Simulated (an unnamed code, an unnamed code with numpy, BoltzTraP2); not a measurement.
## LuAlN2 (invented, alpha-NaFeO2 type): electron mobility, acoustic against temperature, fitted and tested on a withheld row

System: LuAlN2 (invented, alpha-NaFeO2 type), 1 Al, 1 Lu and 2 N in the cell, space group R-3m. Cell as run: a = 5.405, b = 5.405, c = 5.405 Å, angles 34.0, 34.0, 34.0°, 4 atoms. From the study “LuAlN2 (invented, alpha-NaFeO2 type): polar coupling, polarons and model mobilities”.

Method: DFT PBE, scalar-relativistic, plane waves, PAW (unnamed code). Settings shared by all rows: cutoff 420 eV. The relaxation-time mobilities include in-scattering, computed again from the inputs after a first pass without it. The continuum model cannot tell whether a carrier traps itself on a few atoms, as holes do in many halides and oxides. Two models stand side by side: the polaron model dresses the carrier and counts polar modes alone, while the relaxation-time model keeps the bare mass and adds acoustic and impurity scattering, so their mobilities need not agree. Hellwarth's formula also reads low where kT is well under the phonon energy, by about 3kT/2ħω. These are closed-form models on parabolic, isotropic bands, good for trends.

Models at n = N_ionised = 1e16 cm^-3; no intervalley or optical deformation scattering.

Results; the value marked ? is withheld:

| temperature (K) | electron mobility, acoustic (cm²/Vs) |
| --- | --- |
| 100 | 68000 |
| 150 | 37000 |
| 200 | ? |
| 300 | 13100 |
| 400 | 8500 |
| 500 | 6080 |
| 700 | 3670 |

Fit the rows given and predict the electron mobility, acoustic at temperature = 200 K.

**Law.** Phonon-limited mobilities often follow a power of the temperature over a limited range, a straight line of ln μ against ln T. Only rows from 200 K up are used. In symbols, ln μ = c0 + c1 ln T, with electron mobility, acoustic in cm²/Vs.

**Fit.** Least squares on 4 rows: the means are 6.11525 for ln T and 8.86223 for ln μ; the sums about the means are Sxx = 0.384441 and Sxy = -0.577346. So c1 = Sxy/Sxx = -1.5018 and c0 = 8.86223 − c1 × 6.11525 = 18.046.

| temperature (K) | ln T | ln μ | computed | fit | computed − fit |
| --- | --- | --- | --- | --- | --- |
| 300 | 5.7038 | 9.4804 | 13100 | 13095.6 | 4.4 |
| 400 | 5.9915 | 9.0478 | 8500 | 8501.2 | -1.2 |
| 500 | 6.2146 | 8.7128 | 6080 | 6080.9 | -0.9 |
| 700 | 6.5511 | 8.2079 | 3670 | 3668.6 | 1.4 |

The exponent is c1 = -1.5, so μ goes as T^-1.5 over this range. This recovers the T^(−3/2) law that the deformation-potential formula has built in.

**Prediction.** At temperature = 200 K, ln T = 5.2983, the fit gives ln μ = 10.0890, so the law predicts 24077.0 cm²/Vs. The computed value is 24000 cm²/Vs, 77.0 below the prediction (0.3 % of it). The row lies beyond the fitted rows, so this is an extrapolation.

Measured cost of this study's runs, whether or not they are used above (LuAlN2, 4 atoms), all on 2 threads of AMD EPYC 9R45 (Zen 5), shared host:

| program | run | level | k-mesh | cutoff | dense mesh | runs | wall time |
| --- | --- | --- | --- | --- | --- | --- | --- |
| unnamed code | SCF | PBE | 9×9×9 | 420 eV | – | 2 | 1.2 to 4.8 s each |
| unnamed code | cell relaxation | PBE | 9×9×9 | 420 eV | – | 1 | 8.4 s |
| unnamed code | cell relaxation | PBE | 12×12×12 | 420 eV | – | 2 | 8.3 to 13 s each |
| unnamed code | SCF | PBE | 12×12×12 | 420 eV | – | 1 | 2.5 s |
| unnamed code | SCF, dense-mesh levels and bands, from a saved state | PBE | 12×12×12 | 420 eV | 18×18×18 | 1 | 7.5 s |
| unnamed code | SCF and states at listed k-points, from a saved state | PBE | 12×12×12 | 420 eV | – | 1 | 3.4 s |
| BoltzTraP2 | BoltzTraP2 interpolation and integration | PBE | – | – | 18×18×18 | 1 | 7.9 s |
| unnamed code | relaxation of atoms and states at listed k-points | PBE | 9×9×9 | 420 eV | – | 6 | 3.2 to 9.9 s each |
| unnamed code | DFPT phonons | PBE | 12×12×12 | 420 eV | – | 1 | 3.6 min |
| unnamed code | SCF | PBE, spin-orbit | 12×12×12 | 420 eV | – | 1 | 23 s |
| unnamed code | SCF, dense-mesh levels and bands, from a saved state | PBE, spin-orbit | 12×12×12 | 420 eV | 18×18×18 | 1 | 74 s |
| unnamed code | SCF and states at listed k-points, from a saved state | PBE, spin-orbit | 12×12×12 | 420 eV | – | 1 | 25 s |
| BoltzTraP2 | BoltzTraP2 interpolation and integration | PBE, spin-orbit | – | – | 18×18×18 | 1 | 6.1 s |

[Hosts, paths, dates, database ids (printed as entryN), source tags and the programs' standing remarks are cut or masked in the printed files.]
